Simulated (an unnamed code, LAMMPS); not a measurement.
# Liquid mixture of tetramethylsilane and H2O at 300 K (130 atoms): cost and accuracy of settings, part 2 of 3

One fixed geometry of liquid mixture of tetramethylsilane and H2O at 300 K (130 atoms) is solved on a ladder of settings. A setting counts as converged where the r.m.s. difference of forces stays under 1 % of the r.m.s. force.

unnamed code; Kohn-Sham DFT, PBE+D4, PAW (set soft_2), plane waves.

The cell: 20 C, 5 Si, 90 H and 15 O. The network of contacts between molecules at the start is that of the classical potential that made the cell. The density was typed from a rule of thumb and may lie off the real one at this temperature. The Brillouin zone is sampled at Γ only, in a cell whose shortest periodic width is 12 Å.

So far. Step 4 (Cutoff 250 eV): Forces differ from the reference by 119 meV/Å r.m.s., 14 % of their size, far over a tolerance of 1 %; the energy by +370 meV/atom, the pressure by +0.18 GPa and the gap by -0.090 eV. The setting is coarser than the default on purpose.

## (5) Own harder PAW set (930 eV)

The potentials are swapped, which tests an error that a higher cutoff doesn't remove. Both sets freeze the same number of core electrons. Besides, the cutoff goes from 420 to 930 eV.

This step: Kohn-Sham DFT, PBE+D4, PAW (dft set), plane waves (unnamed code).

The input, input.yaml:

```yaml
crystal:
  lattice:
    - [11.63475, 0.0, 0.0]
    - [0.0, 11.63475, 0.0]
    - [0.0, 0.0, 11.63475]
  atoms:
    [... the 130 atom lines of step 3 ...]
kpoints:
  mp_grid: { grid: [1, 1, 1] }
hamiltonian:
  xc: pbe
  dispersion: d4
  pseudopotentials: { kind: paw, source: dft }
scf:
  occupations: { method: fixed }
output:
  forces: true
  stress: true
  populations: true
  dos:
    method: { smearing: { sigma: 0.08 } }
    de: 0.1
    projected: { site_lists: { C: [C], H: [H], O: [O], Si: [Si] } }
  eigenvalues: true
```

Command:

```bash
dft run input.yaml --threads 4 --pin off --max-ram 8192MiB --backend cpu --events-out ev --progress --plain --runs-dir out
```

Numbers of over 12 decimals in the logs are rounded to 6 here.

Log:

```text
[...]
Crystal: 130 atoms, lattice volume = 1574.966 Å³
Basis set: ecut = 930 eV, 101313 PW (Γ), exchange–correlation on 270×270×270 points (8 copies of the dense FFT grid, shifted against one another)
Bands: 270, of which v1, the nominal top of the filled ones, is band 140 counted from 1 (139 counted from 0)
Symmetry: 1 space group operations
[...]
k-points: 1
[...]
SCF iter   1: F=—  HF=-18236.198249 eV  |F-HF|=—  |Δ(HF+E_count)|=         —  Δρ=1.11e-1  dr2=2.25e2  ethr=3.10e-3  ⟨swp⟩=5.0  Hψ=1083  notcnv=0  defer=124
[...]
SCF iter  10: F=—  HF=-18161.584704 eV  |F-HF|=—  |Δ(HF+E_count)|=   2.00e-6  Δρ=6.70e-6  dr2=5.84e-7  ethr=1.76e-9  ⟨swp⟩=2.0  Hψ=287  notcnv=0  defer=128
SCF iter  11: F=-18161.584704 eV  HF=-18161.584704 eV  |F-HF|=5.48e-8  |Δ(HF+E_count)|=   2.45e-7  Δρ=2.01e-6  dr2=6.41e-8  ethr=3.57e-11  ⟨swp⟩=22.0  Hψ=2752  notcnv=0
SCF 1 converged in 11 iterations: F = -18161.584704 eV  dr2 = 6.41e-8
[...]
SCF converged after 11 iterations
Free energy (F): -18161.584704 eV
[...]
Internal energy: -18161.584704 eV  (E = F + TS)
E sigma→0 (E₀):  -18161.584704 eV
Fermi energy:    -2.843789 eV
[...]
Σ components = -18161.584704   (vs F -18161.584704, Δ=0.00e0)
--- Forces (eV/Å), atoms counted from 1 ---
  atom   1  C     -1.74449247     1.39612680     2.35184582
  atom   2  Si     0.77626374     0.24237672    -2.10522433
  atom   3  C      0.97864140     0.15964927     1.05334738
  atom   4  C      1.38015607    -1.53543137    -0.73588168
[...]
atom 130  H     -0.41272802    -0.85491924     1.18898864
  max |Σ_I F_I| component: 8.21e-5 eV/Å
--- Stress (GPa, compression-positive) ---
        1.536040       0.241628       0.373553
        0.241628       0.728820       0.045189
        0.373553       0.045189       0.906127
  P = ⅓ Tr σ = 1.0570 GPa (10.570 kbar)
--- Band table (eV) ---
[...]
--- Löwdin populations: 130 sites ---
  site symbol       q [e]
     0      C      4.7819
     1     Si      2.6890
     2      C      4.7620
[...]
129      H      0.5928
  spilling = 0.013117 (of n_electrons = 280.000000)
```

Wall time 50 s (4 threads of Arm Neoverse V2, shared host); peak memory 5.1 GiB.

Keys that differ from the reference: hamiltonian.pseudopotentials.kind = "paw" and hamiltonian.pseudopotentials.source = "dft".

Forces differ from the reference by 8.4 meV/Å r.m.s., 1.00 % of their size; the pressure by -0.034 GPa. It took 50 s and 11 cycles; the reference's time can't be set against it, since the two runs asked for unlike analyses.

## (6) Spin polarised

Spin is switched on, but no starting moments are typed.

This step: Kohn-Sham DFT, PBE+D4, PAW (set soft_2), plane waves (unnamed code).

input.yaml, the sections that differ from step 5:

```yaml
hamiltonian:
  xc: pbe
  dispersion: d4
scf:
  occupations: { method: fixed }
  lower_state_search: "off"
output:
  forces: true
  stress: true
  populations: true
  dos:
    method: { smearing: { sigma: 0.15 } }
    de: 0.1
    projected: { site_lists: { C: [C], H: [H], O: [O], Si: [Si] } }
  eigenvalues: true
magnetization:
  spin_polarized: true
# crystal, kpoints: as in step 5
```

Log:

```text
[...]
Crystal: 130 atoms, lattice volume = 1574.966 Å³
Basis set: ecut = 420 eV, 30839 PW (Γ), exchange–correlation on 160×160×160 points (8 copies of the dense FFT grid, shifted against one another)
Bands: 270, of which v1, the nominal top of the filled ones, is band 140 counted from 1 (139 counted from 0)
Symmetry: 1 space group operations
[...]
k-points: 1
[...]
SCF iter   1: F=—  HF=-18238.162278 eV  |F-HF|=—  |Δ(HF+E_count)|=         —  Δρ=5.32e-2 (↑5.32e-2 ↓5.32e-2)  dr2=2.29e2  dr2_m=0.00e0  M=0.000 μB ∫|m|=0.000 μB  β_m=0.30  ethr=3.10e-3  ⟨swp⟩=4.0  Hψ=969  notcnv=0  defer=127
[...]
spin=Collinear: Resta preconditioning applied to the charge; magnetization (m = ρ↑ − ρ↓) channel mixes plain (no charge-response kernel on spin).
SCF iter   2: F=—  HF=-18181.639927 eV  |F-HF|=—  |Δ(HF+E_count)|=    5.65e1  Δρ=2.93e-2 (↑2.93e-2 ↓2.93e-2)  dr2=6.03e1  dr2_m=0.00e0  M=0.000 μB ∫|m|=0.000 μB  β_m=0.44  ethr=3.10e-3  ⟨swp⟩=4.0  Hψ=564  notcnv=0  defer=127
SCF iter   3: F=—  HF=-18162.598070 eV  |F-HF|=—  |Δ(HF+E_count)|=    1.90e1  Δρ=1.01e-2 (↑1.01e-2 ↓1.01e-2)  dr2=3.94e0  dr2_m=0.00e0  M=0.000 μB ∫|m|=0.000 μB  β_m=0.60  ethr=3.10e-3  ⟨swp⟩=2.0  Hψ=443  notcnv=0  defer=128
[...]
SCF iter  10: F=—  HF=-18161.704974 eV  |F-HF|=—  |Δ(HF+E_count)|=   8.59e-7  Δρ=2.64e-6 (↑2.64e-6 ↓2.64e-6)  dr2=3.46e-7  dr2_m=0.00e0  M=0.000 μB ∫|m|=0.000 μB  β_m=0.62  ethr=4.48e-10  ⟨swp⟩=2.0  Hψ=287  notcnv=0  defer=123
SCF iter  11: F=-18161.704974 eV  HF=-18161.704974 eV  |F-HF|=4.98e-10  |Δ(HF+E_count)|=   5.97e-8  Δρ=4.44e-7 (↑4.44e-7 ↓4.44e-7)  dr2=9.26e-9  dr2_m=0.00e0  M=0.000 μB ∫|m|=0.000 μB  ethr=3.57e-11  ⟨swp⟩=21.0  Hψ=2347  notcnv=0
SCF 1 converged in 11 iterations: F = -18161.704974 eV  dr2 = 9.26e-9
[...]
SCF converged after 11 iterations
Magnetization: 0.0000 μB (140.0000 up, 140.0000 down)
Absolute magnetization: 0.0000 μB (∫|ρ↑−ρ↓|)
[...]
Per-site moments (μB) at R_I (Å): [(0.0, 0.419987), (0.0, 0.721870), (0.0, 0.449782), (0.0, 0.441235), (0.0, 0.429089), (0.0, 0.419987), (0.0, 0.448969), (0.0, 0.460844), [...]
Free energy (F): -18161.704974 eV
[...]
Internal energy: -18161.704974 eV  (E = F + TS)
E sigma→0 (E₀):  -18161.704974 eV
Fermi energy:    -2.845271 eV
[...]
Σ components = -18161.704974   (vs F -18161.704974, Δ=0.00e0)
--- Forces (eV/Å), atoms counted from 1 ---
  atom   1  C     -1.75651611     1.40066772     2.36256120
  atom   2  Si     0.77742496     0.24578886    -2.11276014
  atom   3  C      0.97761945     0.15857256     1.05644543
  atom   4  C      1.38445305    -1.53574070    -0.73520799
[...]
atom 130  H     -0.41400302    -0.83967648     1.17133017
  max |Σ_I F_I| component: 6.67e-5 eV/Å
--- Stress (GPa, compression-positive) ---
        1.571194       0.239370       0.372467
        0.239370       0.761841       0.043228
        0.372468       0.043227       0.939101
  P = ⅓ Tr σ = 1.0907 GPa (10.907 kbar)
--- Band table (eV) ---
[...]
--- Löwdin populations: 130 sites ---
  site symbol       q [e]    m [muB]
     0      C      4.7945     0.0000
     1     Si      2.7248     0.0000
     2      C      4.7712     0.0000
[...]
129      H      0.5934     0.0000
  spilling = 0.012865 (of n_electrons = 280.000000)
```

Wall time 17 s (4 threads); peak memory 1.8 GiB; 65 s of CPU time.

The program notes that spin was on with no starting moments.

Keys that differ from the reference: magnetization.spin_polarized = true and scf.lower_state_search = "off".

Forces differ from the reference by 0.016 meV/Å r.m.s., 0.0019 % of their size. The run ended on the unpolarised solution; from a start without moments that doesn't show that none is preferred.

The run gave:

- free energy: -18161.7050 eV
- free energy per atom: -139.7054 eV/atom
- SCF cycles: 11
- pressure: 1.091 GPa
- r.m.s. force component: 0.8454 eV/Å
- longest force: 4.067 eV/Å
- Fermi energy: -2.845 eV
- gap (highest filled to lowest empty level): 4.494 eV
- spilling of the projection: 0.01286

Length of the force by element:

| element | coordination | atoms | mean length of the force (eV/Å) | spread | least | most |
| --- | --- | --- | --- | --- | --- | --- |
| C | all | 20 | 2.28 | 0.822 | 0.950 | 4.07 |
| H | all | 90 | 1.03 | 0.632 | 0.101 | 3.64 |
| O | all | 15 | 0.789 | 0.268 | 0.341 | 1.33 |
| Si | all | 5 | 1.92 | 0.463 | 1.20 | 2.40 |

Löwdin charges by element (they lack the spilled electrons, 0.028 e an atom on average):

```csv
element,coordination,atoms,mean charge (e),spread,least,most
C,all,20,-0.791,0.0191,-0.848,-0.764
H,all,90,0.263,0.0955,0.160,0.419
O,all,15,-0.699,0.0196,-0.720,-0.659
Si,all,5,1.25,0.0138,1.24,1.28
```

States in the cell by windows of 1 eV, zero at the Fermi level; the larger projections on atomic orbitals stand beside the total:

```csv
from (eV),to (eV),total up,total down,C p,O p,H s,C s
-18,-17,2.9,2.9,0.0,0.2,1.3,0.0
-17,-13,0.0,0.0,0.0,0.0,0.0,0.0
-13,-12,0.1,0.1,0.0,0.0,0.1,0.1
-12,-11,4.9,4.9,0.2,0.0,3.1,4.7
-11,-10,13.0,13.0,0.3,0.0,9.5,13.7
-10,-9,2.0,2.0,0.0,0.0,1.4,2.1
-9,-8,0.0,0.0,0.0,0.0,0.0,0.0
-8,-7,2.8,2.8,0.0,3.8,1.7,0.0
-7,-6,11.9,11.9,0.1,16.3,7.0,0.0
-6,-5,1.3,1.3,1.2,0.4,0.5,0.0
-5,-4,11.2,11.2,11.5,1.9,5.6,0.2
-4,-3,22.9,22.9,22.1,7.2,13.5,0.1
-3,-2,21.9,21.9,17.5,12.0,12.3,0.1
-2,-1,8.7,8.7,3.4,11.5,1.2,0.1
-1,0,23.8,23.8,17.1,21.9,3.4,0.7
0,1,0.4,0.4,0.4,0.1,0.1,0.0
1,4,0.0,0.0,0.0,0.0,0.0,0.0
4,5,1.0,1.0,0.0,0.0,1.1,0.2
```

With fixed occupations the program's Fermi level is the highest filled level; weight inside the gap is the broadening of levels at its edges.

Between -20 and -18 eV lie 24 more states.

The levels nearest the highest filled one (over half full), pooled over k-points and spins:

| level less the highest filled one (eV) | occupation |
| --- | --- |
| -0.222 | 1 |
| -0.222 | 1 |
| -0.163 | 1 |
| -0.163 | 1 |
| 0 | 1 |
| 0 | 1 |
| 4.49 | 0 |
| 4.49 | 0 |
| 5.46 | 0 |
| 5.46 | 0 |
| 5.60 | 0 |
| 5.60 | 0 |

## (7) Dispersion D3(BJ)+ATM

One dispersion term is swapped for another; the reference holds D4. Such a term doesn't depend on the density, so the levels stay.

This step: Kohn-Sham DFT, PBE+D3(BJ) with three-body term, PAW (set soft_2), plane waves (unnamed code).

input.yaml, the sections that differ from step 6:

```yaml
hamiltonian:
  xc: pbe
  dispersion: d3bjatm
scf:
  occupations: { method: fixed }
output:
  forces: true
  stress: true
  populations: intrinsic
  dos:
    method: { smearing: { sigma: 0.08 } }
    de: 0.1
    projected: { site_lists: { C: [C], H: [H], O: [O], Si: [Si] } }
  eigenvalues: true
# crystal, kpoints: as in step 6
# magnetization: removed
```

Log:

```text
[...]
Crystal: 130 atoms, lattice volume = 1574.966 Å³
Basis set: ecut = 420 eV, 30839 PW (Γ), exchange–correlation on 160×160×160 points (8 copies of the dense FFT grid, shifted against one another)
Bands: 270, of which v1, the nominal top of the filled ones, is band 140 counted from 1 (139 counted from 0)
Symmetry: 1 space group operations
[...]
k-points: 1
[...]
SCF iter   1: F=—  HF=-18162.086102 eV  |F-HF|=—  |Δ(HF+E_count)|=         —  Δρ=2.87e-3  dr2=2.66e-1  ethr=1.77e-3  ⟨swp⟩=5.0  Hψ=970  notcnv=0  defer=128
[...]
SCF iter   8: F=—  HF=-18162.027239 eV  |F-HF|=—  |Δ(HF+E_count)|=   7.86e-7  Δρ=6.08e-6  dr2=5.81e-7  ethr=1.10e-9  ⟨swp⟩=2.0  Hψ=286  notcnv=0  defer=127
SCF iter   9: F=-18162.027239 eV  HF=-18162.027239 eV  |F-HF|=4.44e-9  |Δ(HF+E_count)|=   1.57e-8  Δρ=1.33e-6  dr2=3.41e-8  ethr=3.57e-11  ⟨swp⟩=19.0  Hψ=2444  notcnv=0
SCF 1 converged in 9 iterations: F = -18162.027239 eV  dr2 = 3.41e-8
[...]
SCF converged after 9 iterations
Free energy (F): -18162.027239 eV
[...]
Internal energy: -18162.027239 eV  (E = F + TS)
E sigma→0 (E₀):  -18162.027239 eV
Fermi energy:    -2.845284 eV
[...]
Σ components = -18162.027239   (vs F -18162.027239, Δ=0.00e0)
--- Forces (eV/Å), atoms counted from 1 ---
  atom   1  C     -1.75521645     1.40265277     2.36101174
  atom   2  Si     0.77755459     0.24754082    -2.11562258
  atom   3  C      0.98270100     0.15886922     1.05875231
  atom   4  C      1.38414793    -1.54006609    -0.73651471
[...]
atom 130  H     -0.41258460    -0.83608210     1.16896082
  max |Σ_I F_I| component: 3.65e-5 eV/Å
--- Stress (GPa, compression-positive) ---
        1.544978       0.238885       0.372475
        0.238885       0.735879       0.043067
        0.372476       0.043066       0.907849
  P = ⅓ Tr σ = 1.0629 GPa (10.629 kbar)
--- Band table (eV) ---
[...]
--- intrinsic populations: 130 sites ---
  site symbol       q [e]
     0      C      4.8661
     1     Si      2.7576
     2      C      4.8310
[...]
129      H      0.6038
  spilling = 0.000000 (of n_electrons = 280.000000)
```

Run time: 15 s. Hardware: 4 threads; peak memory 1.6 GiB; 57 s of CPU time.

Forces differ from the reference by 2.9 meV/Å r.m.s., 0.34 % of their size; the pressure by -0.028 GPa.

## (8) Functional RPBE+D4

This functional strengthens the gradient correction of exchange, which tends to weaken binding against PBE. Besides, the parameters of the dispersion term change with the functional.

This step: Kohn-Sham DFT, RPBE+D4, PAW (set soft_2), plane waves (unnamed code).

input.yaml, the sections that differ from step 7:

```yaml
hamiltonian:
  xc: rpbe
  dispersion: d4
output:
  forces: true
  stress: true
  populations: true
  dos:
    method: { smearing: { sigma: 0.1 } }
    de: 0.1
    projected: { site_lists: { C: [C], H: [H], O: [O], Si: [Si] } }
  eigenvalues: true
# crystal, kpoints, scf: as in step 7
```

Log:

```text
[...]
Crystal: 130 atoms, lattice volume = 1574.966 Å³
Basis set: ecut = 420 eV, 30839 PW (Γ), exchange–correlation on 160×160×160 points (8 copies of the dense FFT grid, shifted against one another)
Bands: 270, of which v1, the nominal top of the filled ones, is band 140 counted from 1 (139 counted from 0)
Symmetry: 1 space group operations
[...]
k-points: 1
[...]
SCF iter   1: F=—  HF=-18248.564250 eV  |F-HF|=—  |Δ(HF+E_count)|=         —  Δρ=4.75e-3  dr2=4.11e-1  ethr=1.77e-3  ⟨swp⟩=5.0  Hψ=975  notcnv=0  defer=128
[...]
SCF iter   8: F=—  HF=-18248.419882 eV  |F-HF|=—  |Δ(HF+E_count)|=   1.68e-6  Δρ=6.45e-6  dr2=6.22e-7  ethr=1.36e-9  ⟨swp⟩=3.0  Hψ=289  notcnv=0  defer=128
SCF iter   9: F=-18248.419882 eV  HF=-18248.419882 eV  |F-HF|=5.08e-8  |Δ(HF+E_count)|=   3.31e-7  Δρ=1.47e-6  dr2=3.52e-8  ethr=3.57e-11  ⟨swp⟩=19.0  Hψ=2344  notcnv=0
SCF 1 converged in 9 iterations: F = -18248.419882 eV  dr2 = 3.52e-8
[...]
SCF converged after 9 iterations
Free energy (F): -18248.419882 eV
[...]
Internal energy: -18248.419882 eV  (E = F + TS)
E sigma→0 (E₀):  -18248.419882 eV
Fermi energy:    -2.765544 eV
[...]
Σ components = -18248.419882   (vs F -18248.419882, Δ=0.00e0)
--- Forces (eV/Å), atoms counted from 1 ---
  atom   1  C     -1.76422585     1.40998909     2.30700695
  atom   2  Si     0.79988865     0.27355230    -2.14282573
  atom   3  C      1.03419481     0.13135145     1.09785341
  atom   4  C      1.39958309    -1.63043780    -0.75872769
[...]
atom 130  H     -0.44073009    -0.84013258     1.18335181
  max |Σ_I F_I| component: 3.88e-5 eV/Å
--- Stress (GPa, compression-positive) ---
        1.774933       0.219842       0.371998
        0.219842       0.999561       0.039054
        0.371999       0.039054       1.148262
  P = ⅓ Tr σ = 1.3076 GPa (13.076 kbar)
--- Band table (eV) ---
[...]
--- Löwdin populations: 130 sites ---
  site symbol       q [e]
     0      C      4.7834
     1     Si      2.7121
     2      C      4.7596
[...]
129      H      0.5971
  spilling = 0.013388 (of n_electrons = 280.000000)
```

The job ended after 15 s (4 threads; peak memory 1.6 GiB; 59 s of CPU time).

Forces differ from the reference by 38 meV/Å r.m.s., 4.4 % of their size; the pressure by +0.22 GPa and the gap by +0.051 eV.

(Continued in part 3 of 3.)

[Logs are printed without paths, hosts, clocks, repeated set-up lines and the standing remarks that a program may print on its own settings, such as how far it seeks lower states.]

[Hosts, paths, dates, database ids (printed as entryN), source tags and the programs' standing remarks are cut or masked in the printed files.]
